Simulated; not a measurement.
# One crystal, many levels of theory: GaS/GaS (GaSe type multilayer), part 2 of 2

What gap does each level of theory give for GaS/GaS (GaSe type multilayer), and in what time?

Density functionals, hybrids and G0W0, plane waves, PAW. Known limits of the many-body steps: finite bands, screening cutoff and k mesh; no spin-orbit coupling in G0W0; d shells not analysed; screening cutoff under 40 eV in some runs.

So far. Step 3 (PBE+SOC on the 6×6×1 mesh): Over mesh and listed points the gap is 2.078 eV, from k = (0.100, 0.000, 0.000) to k = (0.500, 0.000, 0.000). The least direct gap found is 2.194 eV, at k = Γ. On the 6×6×1 mesh alone the same run gives 2.106 eV, so that mesh misses an edge of PBE+SOC: 2.106 − 2.078 = +0.028 eV. PBE+SOC against PBE: 2.078 − 2.079 = −0.001 eV, with the same mesh, set of files (read in its fully relativistic form for the spin-orbit run) and cutoff, and both edges at the same k points.

## (5) G0W0@PBE, 6×6×1 mesh, 712 empty bands, screening to 70 eV, PAW set soft_1 files

G0W0 replaces the xc potential by a self-energy built once from the orbitals of the start. Levels are corrected in the window of bands that the input names, at points of the mesh.

This step: G0W0 on PBE, plane waves, PAW; PAW set soft_1.

input.yaml

```yaml
crystal:
  lattice:
    - [3.592628867, 0.0, 0.0]
    - [-1.7963144335, 3.1113078652, 0.0]
    - [0.0, 0.0, 47.9]
  atoms:
    - { symbol: Ga, position: [0.3333333333, 0.6666666667, 0.444875124] }
    - { symbol: Ga, position: [0.3333333333, 0.6666666667, 0.393736938] }
    - { symbol: S, position: [0.6666666667, 0.3333333333, 0.467582251] }
    - { symbol: S, position: [0.6666666667, 0.3333333333, 0.3709468182] }
    - { symbol: Ga, position: [0.6666666667, 0.3333333333, 0.606263062] }
    - { symbol: Ga, position: [0.6666666667, 0.3333333333, 0.555124876] }
    - { symbol: S, position: [0.3333333333, 0.6666666667, 0.6290531818] }
    - { symbol: S, position: [0.3333333333, 0.6666666667, 0.532417749] }
  periodic: [true, true, false]
kpoints:
  mp_grid: { grid: [6, 6, 1] }
hamiltonian:
  xc: pbe
  pseudopotentials: { kind: paw, paw: { folder: soft_1 } }
scf:
  occupations: { method: fixed }
  convergence: { dr2_threshold: 1.0e-10 }
gw:
  n_empty_bands: 712
  ecut_chi: 70.0
  qp_bands: [v2, c2]
  qp_kpoints: band_edges
  screening: { model: contour_deformation }
```

On the command line:

```console
$ dft run input.yaml --threads 3 --pin off --max-ram 92160MiB --backend cuda --events-out ev --progress --plain --runs-dir out --devices 1 --max-vram 13GiB
```

Numbers of over 12 decimals in the logs are rounded to 6 here.

The program printed:

```text
GPUs: using 1 of 1 available (devices: 1).
[...]
GPU FFT provider: cuFFT
GPU libraries: cuBLAS 13.8.2, cuFFT 12.4.0, cuSOLVER 12.3.4
Crystal: 8 atoms, lattice volume = 535.415 Å³
Basis set: ecut = 420 eV, 10265 PW (Γ)
Bands: 46, of which v1, the nominal top of the filled ones, is band 38 counted from 1 (37 counted from 0)
Symmetry: 12 space group operations
[...]
k-points: 7 of 36
[...]
1    40     -2.6497   -10.4177    -3.7705   -15.0703  0.7736    -1.7545    -1.7675  root
[...]
6    37     -7.5324   -16.4076     1.8297   -13.8615  0.7581    -8.2583    -8.2488  root
     6    38     -7.5324   -16.4076     1.8297   -13.8615  0.7581    -8.2583    -8.2488  root
     6    39     -3.6711    -7.1624    -3.2940   -10.8055  0.7902    -3.3204    -3.3220  root
     6    40     -3.4074    -7.5334    -3.3528   -11.2721  0.7858    -3.0195    -3.0216  root
[key lines of the parts left out:]
SCF converged after 13 iterations
Free energy (F): -18745.532082 eV
Fermi energy:    -5.975696 eV
```

Wall time 55 s (1 × NVIDIA H100 80GB HBM3 (shared by 6 runs) with 3 threads of AMD EPYC 7R13 (Zen 3), shared host); peak memory 3 GiB.

This step gave:

```
bands summed                                    : 750
plane waves in the screening matrix             : 755
G0W0 gap over the corrected points              : 3.098 eV
k of the valence top                            : 0, 0, 0
k of the conduction bottom                      : 0, -0.5, 0
starting gap on the mesh                        : 2.108 eV
Z at the valence top                            : 0.7636
Z at the conduction bottom                      : 0.7895
least direct G0W0 gap over the corrected points : 3.525 eV
```

Over 6 of 7 irreducible mesh points the G0W0 gap is 3.098 eV, from k = Γ to k = (0.000, -0.500, 0.000). The PBE gap of this run on the mesh is 2.108 eV. The two states that bound the G0W0 gap lie that far apart at the start, so the correction of the gap is 3.098 − 2.108 = +0.990 eV.

## (6) All levels together

Each gap is the least one over the points named; times are wall times on shared hosts, not benchmarks. A G0W0 time includes the run's own self-consistent start. Runs with listed points see these and the mesh alone, so an edge that moves elsewhere is missed. Rows marked * are further runs, not shown as steps, whose inputs differ from the G0W0 step on the same start in the columns given; solver thresholds can differ too. Symmetry makes (0.500, 0.000, 0.000) and (0.000, -0.500, 0.000) one point.

| level | mesh | files, cutoff | bands summed, screening | points | gap (eV) | valence top | conduction bottom | least direct gap (eV) | time |
| --- | --- | --- | --- | --- | --- | --- | --- | --- | --- |
| PBE | 6×6×1 | soft_1 PAW, 420 eV | - | mesh and path | 2.079 | (0.100, 0.000, 0.000) | (0.500, 0.000, 0.000) | 2.196 | 6.8 s |
| PBE+SOC | 6×6×1 | soft_1 PAW, 420 eV | - | mesh and listed points | 2.078 | (0.100, 0.000, 0.000) | (0.500, 0.000, 0.000) | 2.194 | 14 s |
| HSE06 | 6×6×1 | soft_1 PAW, 420 eV | - | mesh and listed points | 2.805 | (0.100, 0.000, 0.000) | (0.500, 0.000, 0.000) | 3.188 | 45 s |
| G0W0@PBE* | 6×6×1 | soft_1 PAW, 420 eV | 322, 38 eV | all 7 irreducible mesh points | 2.977 | Γ | (0.000, -0.500, 0.000) | 3.496 | 29 s |
| G0W0@PBE | 6×6×1 | soft_1 PAW, 420 eV | 750, 70 eV | 6 of 7 irreducible mesh points | 3.098 | Γ | (0.000, -0.500, 0.000) | 3.525 | 55 s |

## (7) Summary of results

* PBE, over mesh and path: 2.079 eV
* PBE+SOC, over mesh and listed points: 2.078 eV
* HSE06, over mesh and listed points: 2.805 eV
* G0W0@PBE (750 bands, 6×6×1), over 6 of 7 irreducible mesh points: 3.098 eV
* known limits: finite bands, screening cutoff and k mesh; no spin-orbit coupling in G0W0; d shells not analysed; screening cutoff under 40 eV in some runs

What this shows: The rows run from 2.078 eV (PBE+SOC) to 3.098 eV (G0W0@PBE (750 bands, 6×6×1)). They differ in bands and screening cutoff of G0W0 and the points over which the gap was sought as well as in level, so only pairs that share these are like for like. PBE+SOC against PBE: 2.078 − 2.079 = −0.001 eV, with the same mesh, set of files (read in its fully relativistic form for the spin-orbit run) and cutoff, and both edges at the same k points. The spin-orbit run sees mesh and listed points alone, so its gap is an upper bound: the coupling can move an edge off these points, and the change over the zone, its sign included where it is small, is not known. HSE06 against PBE: 2.805 − 2.079 = +0.726 eV, with the same mesh, files and cutoff, and both edges at the same k points. G0W0@PBE (750 bands, 6×6×1) moves the gap of its own start on the mesh by 3.098 − 2.108 = +0.990 eV, between the same two levels. Over mesh and path, PBE puts the valence top at k = (0.100, 0.000, 0.000), where no G0W0 correction was computed. The G0W0 gap over the whole zone is therefore not known from this run; at its settings it can only be equal to or under the 3.098 eV found, and no correction is carried over from another point. For the start itself the gap is 2.079 eV over mesh and path and 2.108 eV on the mesh of the G0W0 run. What spin-orbit coupling does to the G0W0 levels was not computed, so no sum with the G0W0 gap is formed. For G0W0@PBE: from 322 bands and 38 eV to 750 bands and 70 eV the gap moves by 3.098 − 2.977 = +0.121 eV; bands and screening cutoff rise together, so their parts are not told apart. Two runs can't test a law of convergence, so the limit is not known. The G0W0 runs are scalar-relativistic. One-shot GW is known to converge slowly in bands for compounds with shallow d shells. The cell holds Ga; the filling of the d shell and its place against the gap were not analysed here. No pair of G0W0 runs that differ in the mesh alone is shown (6×6×1 is a supercell whose nearest images lie 22 Å apart), so the error from the mesh is not known here. G0W0 is shown with one set of atomic data (soft_1 PAW), so the error from the files is not known here. A screening cutoff under 40 eV is crude: G0W0@PBE with 322 bands at 38 eV.

[Paths, hosts, dates, memory and timing lines, banners, echoed tables and standing remarks are left out of the program output.]

[Logs are printed without paths, hosts, clocks, repeated set-up lines and the standing remarks that a program may print on its own settings, such as how far it seeks lower states.]

[Runs of the session that timed out or met a known fault of the program may be left out.]

[Cells called generated may have been cut or substituted from an entry of the Crystallography Open Database or the Materials Project.]

[Hosts, paths, dates, database ids (printed as entryN), source tags and the programs' standing remarks are cut or masked in the printed files.]
